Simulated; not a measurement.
# Lattice dynamics of SnGe (model cell, started as NiAs type)

How does SnGe (model cell, started as NiAs type) vibrate, and is this structure a minimum?

Program: an electronic-structure code. Level of theory: DFT PBEsol, scalar-relativistic, plane waves, PAW; PAW set soft_1. Results are calculated unless marked as measured.

The structure was built from a prototype and need not be the compound's stable phase.

**1. Set-up**

Symmetry: P6_3/mmc, No. 194, hexagonal system. Conventional cell: a = 3.745 Å, b = 3.745 Å, c = 5.992 Å, α = 90.00°, β = 90.00°, γ = 120.00°. Ge has 6 Sn at 2.63 Å nearest. Nearest to Sn lie 6 Ge at 2.63 Å. Farther neighbours are not listed.

**2. Rough relaxation**

A rough relaxation comes first, because large forces or stress need no tight tolerances yet.

input.yaml

```yaml
crystal:
  lattice:
    - [3.74498, 0.0, 0.0]
    - [-1.87249, 3.24325, 0.0]
    - [0.0, 0.0, 5.99197]
  atoms:
    - { symbol: Ge, position: [0.0, 0.0, 0.0] }
    - { symbol: Ge, position: [0.0, 0.0, 0.5] }
    - { symbol: Sn, position: [0.333333, 0.666667, 0.25] }
    - { symbol: Sn, position: [0.666667, 0.333333, 0.75] }
kpoints:
  mp_grid: { grid: [6, 6, 4] }
hamiltonian:
  xc: pbesol
  pseudopotentials: { kind: paw, paw: { folder: soft_1 }, xc_functional: pbe }
scf:
  occupations: { method: gaussian, width: 0.1 }
output:
  forces: true
  stress: true
  eigenvalues: true
relax:
  adjacent_minimum: "off"
  f_tol: 0.05
  max_steps: 80
  cell: { stress_tol: 0.5 }
```

The run is started by

```bash
dft run input.yaml --threads 4 --pin off --max-ram 10240MiB --backend cpu --events-out ev --progress --plain --runs-dir out
```

Numbers of over 12 decimals in the logs are rounded to 6 here.

The program printed:

```text
[...]
F+E_penalty+E_count = -20406.17164648 eV   max|allowed force component| = 6.100e-17 eV/Å   (the final SCF, on the basis selected at the relaxed cell)
  cell:  # Å, volume = 95.8816 Å³
    - [4.161395, 0, 0.0]
    - [-2.080697, 3.603874, 0.0]
    - [0.0, 0.0, 6.393326]
  atoms:
    - { symbol: Ge, position: [0, 0, 0] }
    - { symbol: Ge, position: [0, 0, 0.5] }
    - { symbol: Sn, position: [0.333333, 0.666667, 0.25] }
    - { symbol: Sn, position: [0.666667, 0.333333, 0.75] }
[key lines of the parts left out:]
SCF converged after 5 iterations
Free energy (F): -20406.171646 eV
Fermi energy:    10.166560 eV
P = ⅓ Tr σ = 0.0396 GPa (0.396 kbar)
```

Wall time 5.2 s (4 threads of AMD EPYC 7R13 (Zen 3), shared host); peak memory 0.47 GiB; 18 s of CPU time.

Step by step:

```tsv
step	energy less that of the first step (eV)	largest force component (eV/Å)	pressure (GPa)	volume (Å³)
1	0.0000	0.0000	31.49	72.78
2	-1.2672	0.0000	12.81	82.26
3	-1.6695	0.0000	3.59	90.59
4	-1.7219	0.0000	0.66	94.55
5	-1.7264	0.0000	-0.10	95.88
6*	-1.7355	0.0000	0.04	95.88
```

Relaxation steps marked * repeat the geometry before them on a plane-wave basis chosen anew for their cell, so energy and pressure can jump there.

The run keeps the 24 symmetry operations that it works with, so distortions that break them were not tested.

```tsv
conventional cell, symmetrised	before	after	change
a (Å)	3.745	4.161	+11.1 %
b (Å)	3.745	4.161	+11.1 %
c (Å)	5.992	6.393	+6.7 %
volume (Å³/atom)	18.19	23.97	+31.7 %
```

Final coordinates:

```cif
data_structure
_symmetry_space_group_name_H-M 'P 1'
_symmetry_Int_Tables_number 1
_cell_length_a 4.1614
_cell_length_b 4.1614
_cell_length_c 6.3933
_cell_angle_alpha 90.000
_cell_angle_beta 90.000
_cell_angle_gamma 120.000
_cell_volume 95.88
loop_
_atom_site_label
_atom_site_type_symbol
_atom_site_fract_x
_atom_site_fract_y
_atom_site_fract_z
_atom_site_occupancy
Ge1 Ge 0.00000 0.00000 0.00000 1
Ge2 Ge 0.00000 0.00000 0.50000 1
Sn3 Sn 0.33333 0.66667 0.25000 1
Sn4 Sn 0.66667 0.33333 0.75000 1
```

This step gave:

```
pressure          : 0.03959 GPa
volume per atom   : 23.97 Å³
gap on the k-mesh : 0 eV
```

In this step the volume went from 18.19 to 23.97 Å³/atom.

**3. Bringing the structure to rest**

Harmonic phonons are second derivatives at a point where the forces vanish, and they are wanted at zero stress, so atoms and cell are relaxed first.

input.yaml

```yaml
crystal:
  lattice:
    - [4.1613948, 0.0, 0.0]
    - [-2.0806974, 3.603873612, 0.0]
    - [0.0, 0.0, 6.3933256066]
  atoms:
    - { symbol: Ge, position: [0.0, 0.0, 0.0] }
    - { symbol: Ge, position: [0.0, 0.0, 0.5] }
    - { symbol: Sn, position: [0.3333333333, 0.6666666667, 0.25] }
    - { symbol: Sn, position: [0.6666666667, 0.3333333333, 0.75] }
kpoints:
  mp_grid: { grid: [12, 12, 8] }
hamiltonian:
  xc: pbesol
  pseudopotentials: { kind: paw, paw: { folder: soft_1 }, xc_functional: pbe }
scf:
  occupations: { method: gaussian, width: 0.1 }
output:
  forces: true
  stress: true
  eigenvalues: true
  write_density: true
  write_potential: true
  elf: true
  volumetric_format: npy
relax:
  adjacent_minimum: "off"
  f_tol: 0.005
  max_steps: 80
  cell: { stress_tol: 0.05 }
```

The program printed:

```text
[...]
Crystal: 4 atoms, lattice volume = 95.882 Å³
Basis set: ecut = 420 eV, 1851 PW (Γ), exchange–correlation on 60×60×90 points (8 copies of the dense FFT grid, shifted against one another)
Bands: 34, of which v1, the nominal top of the filled ones, is band 28 counted from 1 (27 counted from 0)
Symmetry: 24 space group operations
[...]
k-points: 95 of 1152
[...]
SCF iter   1: F=—  HF=-20406.208014 eV  |F-HF|=—  |Δ(HF+E_count)|=         —  Δρ=1.71e-2  dr2=3.41e-1  ethr=3.10e-3  ⟨swp⟩=6.5  Hψ=13220  notcnv=0  defer=2
[...]
SCF iter   8: F=-20406.124938 eV  HF=-20406.124938 eV  |F-HF|=6.40e-8  |Δ(HF+E_count)|=   3.29e-7  Δρ=8.66e-6  dr2=7.59e-8  ethr=1.79e-10  ⟨swp⟩=14.3  Hψ=27576  notcnv=0
SCF 1 converged in 8 iterations: F = -20406.124938 eV  dr2 = 7.59e-8
[...]
relax step   1: F+E_penalty+E_count = -20406.12493778 eV  Δ(F+E_penalty+E_count) = +0.000e0 eV  max|allowed force component| = 1.342e-16 eV/Å  Δτ_max = 0.0000 Å  P = +0.247 GPa  Ω = 95.882 Å³  (8 SCF iters, dr2 threshold 1.00e-7 eV, accepted)
Crystal: 4 atoms, lattice volume = 96.519 Å³
Basis set: ecut = 420 eV, 1863 PW (Γ), exchange–correlation on 60×60×90 points (8 copies of the dense FFT grid, shifted against one another)
[...]
SCF iter   5: F=-20406.127815 eV  HF=-20406.127815 eV  |F-HF|=1.89e-8  |Δ(HF+E_count)|=   4.40e-7  Δρ=8.94e-6  dr2=1.21e-7  ethr=7.14e-10  ⟨swp⟩=7.6  Hψ=20748  notcnv=0
SCF 2 converged in 5 iterations: F = -20406.127815 eV  dr2 = 1.21e-7
[...]
relax step   2: F+E_penalty+E_count = -20406.12781487 eV  Δ(F+E_penalty+E_count) = -2.877e-3 eV  max|allowed force component| = 7.170e-17 eV/Å  Δτ_max = 0.0000 Å  P = -0.276 GPa  Ω = 96.519 Å³  energy of the carried Pulay correction = -6.682e-5 eV  (5 SCF iters, dr2 threshold 4.00e-7 eV, accepted)
Crystal: 4 atoms, lattice volume = 96.422 Å³
Basis set: ecut = 420 eV, 1857 PW (Γ), exchange–correlation on 60×60×90 points (8 copies of the dense FFT grid, shifted against one another)
[...]
SCF iter   5: F=-20406.129366 eV  HF=-20406.129366 eV  |F-HF|=1.59e-8  |Δ(HF+E_count)|=   2.06e-7  Δρ=1.03e-5  dr2=1.91e-7  ethr=7.14e-10  ⟨swp⟩=7.5  Hψ=21253  notcnv=0
SCF 3 converged in 5 iterations: F = -20406.129366 eV  dr2 = 1.91e-7
relax step   3: F+E_penalty+E_count = -20406.12936606 eV  Δ(F+E_penalty+E_count) = -1.551e-3 eV  max|allowed force component| = 1.735e-16 eV/Å  Δτ_max = 0.0000 Å  P = -0.424 GPa  Ω = 96.422 Å³  energy of the carried Pulay correction = -6.327e-5 eV  (5 SCF iters, dr2 threshold 4.00e-7 eV, accepted)
[...]
relax step   4: F+E_penalty+E_count = -20406.13026095 eV  Δ(F+E_penalty+E_count) = -8.949e-4 eV  max|allowed force component| = 9.021e-17 eV/Å  Δτ_max = 0.0000 Å  P = -0.130 GPa  Ω = 96.000 Å³  energy of the carried Pulay correction = -2.042e-5 eV  (4 SCF iters, dr2 threshold 4.00e-7 eV, accepted)
[...]
relax step   5: F+E_penalty+E_count = -20406.13036769 eV  Δ(F+E_penalty+E_count) = -1.067e-4 eV  max|allowed force component| = 1.110e-16 eV/Å  Δτ_max = 0.0000 Å  P = -0.006 GPa  Ω = 95.795 Å³  energy of the carried Pulay correction = -1.927e-7 eV  (4 SCF iters, dr2 threshold 4.57e-8 eV, accepted)
[...]
SCF iter   1: F=—  HF=-20406.130375 eV  |F-HF|=—  |Δ(HF+E_count)|=         —  Δρ=4.92e-5  dr2=9.35e-8  ethr=3.03e-7  ⟨swp⟩=3.0  Hψ=20590  notcnv=0
eigensolver tolerance schedule: the retry pair's looser diagonalisation over-reported the residual by 1812.38 of it (diagonalisation noise at 0.22 of the residual, at the tolerance the schedule requests for it); recorded, not acted on — ethr = c·dr2/N_el stays at c = 1.0e-1
[...]
SCF iter   2: F=—  HF=-20406.130383 eV  |F-HF|=—  |Δ(HF+E_count)|=   7.38e-6  Δρ=2.51e-5  dr2=3.16e-8  ethr=1.67e-10  ⟨swp⟩=3.1  Hψ=6622  notcnv=0
[...]
SCF iter   7: F=-20406.130384 eV  HF=-20406.130384 eV  |F-HF|=1.46e-11  |Δ(HF+E_count)|=  1.46e-11  Δρ=1.12e-7  dr2=9.25e-12  ethr=1.00e-12  ⟨swp⟩=6.0  Hψ=13156  notcnv=0
SCF 6 converged in 7 iterations: F = -20406.130384 eV  dr2 = 9.25e-12
relax step   6: F+E_penalty+E_count = -20406.13038359 eV  Δ(F+E_penalty+E_count) = -1.591e-5 eV  max|allowed force component| = 1.110e-16 eV/Å  Δτ_max = 0.0000 Å  P = -0.007 GPa  Ω = 95.795 Å³  stress off target by 7.64e-3 GPa  SCF on the basis re-selected at this cell (its energy is not comparable with the rows above)  (7 SCF iters)
[...]
SCF converged after 7 iterations
Free energy (F): -20406.130384 eV
[...]
Internal energy: -20406.121333 eV  (E = F + TS)
E sigma→0 (E₀):  -20406.125858 eV
Entropy (-TS):   -0.009050 eV (-2.263 meV/atom)
Fermi energy:    10.156574 eV
[...]
--- Stress (GPa, compression-positive) ---
       -0.007640      -0.000000      -0.000000
       -0.000000      -0.007640      -0.000000
       -0.000000      -0.000000      -0.005158
  P = ⅓ Tr σ = -0.0068 GPa (-0.068 kbar)
--- Band table (eV; the first three rows and the last of 95) ---
  k-point 0: bands = [... 24 lower, 9.4737, 9.4737, 11.1859, 11.4228, 11.4228, 11.8995, 11.8995, 12.1930, ... 2 higher]
  k-point 1: bands = [... 24 lower, 9.5172, 9.5172, 10.9451, 11.2072, 11.2072, 11.9358, 12.0986, 12.0986, ... 2 higher]
  k-point 2: bands = [... 24 lower, 9.6461, 9.6461, 10.6235, 10.8445, 10.8445, 11.4940, 12.4356, 12.4356, ... 2 higher]
  k-point 94: bands = [... 24 lower, 5.6854, 5.6854, 9.2020, 9.2020, 11.4274, 11.4274, 12.1465, 12.1465, ... 2 higher]
--- Relaxed structure (5 steps of the walk, 5 accepted, 1 SCFs on fresh bases) ---
[...]
cell:  # Å, volume = 95.7949 Å³
    - [4.116695, 0.0, 0]
    - [-2.058347, 3.565162, 0]
    - [0, 0, 6.527010]
  atoms:
    - { symbol: Ge, position: [0, 0, 0] }
    - { symbol: Ge, position: [0, 0, 0.5] }
    - { symbol: Sn, position: [0.333333, 0.666667, 0.25] }
    - { symbol: Sn, position: [0.666667, 0.333333, 0.75] }
```

It took 22 s on 4 threads; peak memory 0.64 GiB; 82 s of CPU time.

The steps of the relaxation:

```tsv
step	energy less that of the first step (eV)	largest force component (eV/Å)	pressure (GPa)	volume (Å³)
1	0.0000	0.0000	0.25	95.88
2	-0.0029	0.0000	-0.28	96.52
3	-0.0044	0.0000	-0.42	96.42
4	-0.0053	0.0000	-0.13	96.00
5	-0.0054	0.0000	-0.01	95.79
6*	-0.0054	0.0000	-0.01	95.79
```

Relaxation steps marked * repeat the geometry before them on a plane-wave basis chosen anew for their cell, so energy and pressure can jump there.

Forces are held to the 24 operations that the run works with; a distortion that breaks them can't arise in this run.

```tsv
conventional cell, symmetrised	before	after	change
a (Å)	4.161	4.117	-1.1 %
b (Å)	4.161	4.117	-1.1 %
c (Å)	6.393	6.527	+2.1 %
volume (Å³/atom)	23.97	23.95	-0.1 %
```

Final coordinates:

```xyz
4
Lattice="4.1167 0.0000 0.0000 -2.0583 3.5652 0.0000 0.0000 0.0000 6.5270" Properties=species:S:1:pos:R:3 pbc="T T T"
Ge    0.0000    0.0000    0.0000
Ge    0.0000    0.0000    3.2635
Sn    0.0000    2.3768    1.6318
Sn    2.0583    1.1884    4.8953
```

Numbers from this step:

* pressure: -0.006813 GPa
* volume per atom: 23.95 Å³

Electrostatic potential energy in the ac plane at fractional y = 0.000, with atoms of Ge within 0.2 Å of it. With pseudopotentials it is smooth inside the atoms' cores, unlike the true potential.

Ten even steps from '0' (-13 eV) to '9' (12 eV), each cell a mean:
```
11048999997301
00268999998500
23689988998853
77899888889987
99999877789999
99998877789999
88999877889988
45789988899865
00379999998610
10058999997300
11038999997201
11048999997201
00268999998500
23689998998742
78899887889987
99999877789999
99999877789999
88999877889998
35789988899864
00379999998620
10048999997300
11038999997201
```
Columns run along a (4.1 Å; values clipped at the 3rd and 97th percentile), rows up along c (6.5 Å). Atoms in or near the plane, at fractional coordinates: Ge at (0.00, 0.00), Ge at (0.00, 0.50).

Valence density in the ac plane at fractional y = 0.000, with atoms of Ge within 0.2 Å of it. It is the smooth field of the valence electrons, not physical close to the nuclei.

Values in e/Å³, 22 rows by 14 columns, each cell a mean:
```
23 10  1  0  0  0  0  0  0  0  0  1  3 14
 5  2  1  0  0  0  0  0  0  0  0  0  1  3
 1  0  0  0  0  0  0  0  0  0  0  0  0  1
 0  0  0  0  0  0  0  0  0  0  0  0  0  0
 0  0  0  0  0  0  0  0  0  0  0  0  0  0
 0  0  0  0  0  0  0  0  0  0  0  0  0  0
 0  0  0  0  0  0  0  0  0  0  0  0  0  0
 0  0  0  0  0  0  0  0  0  0  0  0  0  0
 2  1  1  0  0  0  0  0  0  0  0  0  1  2
14  6  1  0  0  0  0  0  0  0  0  0  2  9
40 17  2  1  0  0  0  0  0  0  0  1  5 24
26 11  1  0  0  0  0  0  0  0  0  1  3 16
 3  2  1  0  0  0  0  0  0  0  0  0  1  2
 1  1  0  0  0  0  0  0  0  0  0  0  0  1
 0  0  0  0  0  0  0  0  0  0  0  0  0  0
 0  0  0  0  0  0  0  0  0  0  0  0  0  0
 0  0  0  0  0  0  0  0  0  0  0  0  0  0
 0  0  0  0  0  0  0  0  0  0  0  0  0  0
 0  0  0  0  0  0  0  0  0  0  0  0  0  0
 2  1  0  0  0  0  0  0  0  0  0  0  1  1
17  7  1  0  0  0  0  0  0  0  0  0  2 10
39 17  2  0  0  0  0  0  0  0  0  1  5 24
```
Columns run along a (4.1 Å), rows up along c (6.5 Å). Atoms in or near the plane, at fractional coordinates: Ge at (0.00, 0.00), Ge at (0.00, 0.50).

ELF in the ac plane at fractional y = 0.000, with atoms of Ge within 0.2 Å of it. It is the smooth field of the valence electrons, not physical close to the nuclei.

Ten even steps from '_' (0.15) to '@' (0.61), each cell a mean:
```
::..++####==..__::++####--..
::==**##**==::..::++####++--
****####++==------==**##****
++++++++======--====++++++++
..::::--====----======--::..
....::--====------==--::....
==============--============
********++==----====********
==++####**==::::--==####**==
..::**####==..__::++####==..
@@..==####==____..++####::::
--..++####==____..++####--..
--==**##**==::::::==####**==
++**####++==------==**##****
==++++++======--====++++++==
::::::--====----======--::::
....::--====------==--::....
--============--============
++******++==----====********
==++####**==::::--==####**++
..::**####==..__::++####==..
@@..++####==____..++####::--
```
Columns run along a (4.1 Å), rows up along c (6.5 Å). Atoms in or near the plane, at fractional coordinates: Ge at (0.00, 0.00), Ge at (0.00, 0.50).

In this step the volume went from 23.97 to 23.95 Å³/atom.

**4. Relaxing to small forces for the phonons**

Phonons need a cell at rest on their own settings, so the relaxation is repeated with tight tolerances on forces and stress, using the mesh and the filling of the phonon run that follows.

input.yaml, the sections that differ from step 3:

```yaml
crystal:
  lattice:
    - [4.1166947792, 0.0, 0.0]
    - [-2.0583473896, 3.5651622585, 0.0]
    - [0.0, 0.0, 6.5270101384]
  atoms:
    - { symbol: Ge, position: [0.0, 0.0, 0.0] }
    - { symbol: Ge, position: [0.0, 0.0, 0.5] }
    - { symbol: Sn, position: [0.3333333333, 0.6666666667, 0.25] }
    - { symbol: Sn, position: [0.6666666667, 0.3333333333, 0.75] }
scf:
  occupations: { method: methfessel_paxton, width: 0.2 }
output:
  forces: true
  stress: true
  eigenvalues: true
relax:
  adjacent_minimum: "off"
  f_tol: 0.001
  max_steps: 60
  cell: { stress_tol: 0.01 }
# kpoints, hamiltonian: as in step 3
```

The program printed:

```text
[...]
Crystal: 4 atoms, lattice volume = 95.795 Å³
Basis set: ecut = 420 eV, 1833 PW (Γ), exchange–correlation on 60×60×90 points (8 copies of the dense FFT grid, shifted against one another)
Bands: 34, of which v1, the nominal top of the filled ones, is band 28 counted from 1 (27 counted from 0)
Symmetry: 24 space group operations
[...]
k-points: 95 of 1152
[...]
--- Relaxed structure (3 steps of the walk, 3 accepted, 1 SCFs on fresh bases) ---
[...]
cell:  # Å, volume = 95.7533 Å³
    - [4.114803, 0, 0]
    - [-2.057401, 3.563524, 0]
    - [0, 0, 6.530180]
  atoms:
    - { symbol: Ge, position: [0, 0, 0] }
    - { symbol: Ge, position: [0, 0, 0.500000] }
    - { symbol: Sn, position: [0.333333, 0.666667, 0.250000] }
    - { symbol: Sn, position: [0.666667, 0.333333, 0.750000] }
[key lines of the parts left out:]
SCF converged after 6 iterations
Free energy (F): -20406.125831 eV
Fermi energy:    10.155928 eV
P = ⅓ Tr σ = -0.0011 GPa (-0.011 kbar)
```

Wall time 13 s (4 threads); peak memory 0.61 GiB.

Little changed from the start: no atom moved by 0.005 Å and no cell edge by 0.1 %.

This step gave:

| Item | Value |
| --- | --- |
| pressure | -0.001095 GPa |
| volume per atom | 23.94 Å³ |

The forces vanish by symmetry and the pressure is -0.001 GPa, within the tolerances set. The cell now holds 23.94 Å³/atom.

[end of part 1 of 2]

[Logs are printed without paths, hosts, clocks, repeated set-up lines and the standing remarks that a program may print on its own settings, such as how far it seeks lower states.]

[Hosts, paths, dates, database ids (printed as entryN), source tags and the programs' standing remarks are cut or masked in the printed files.]
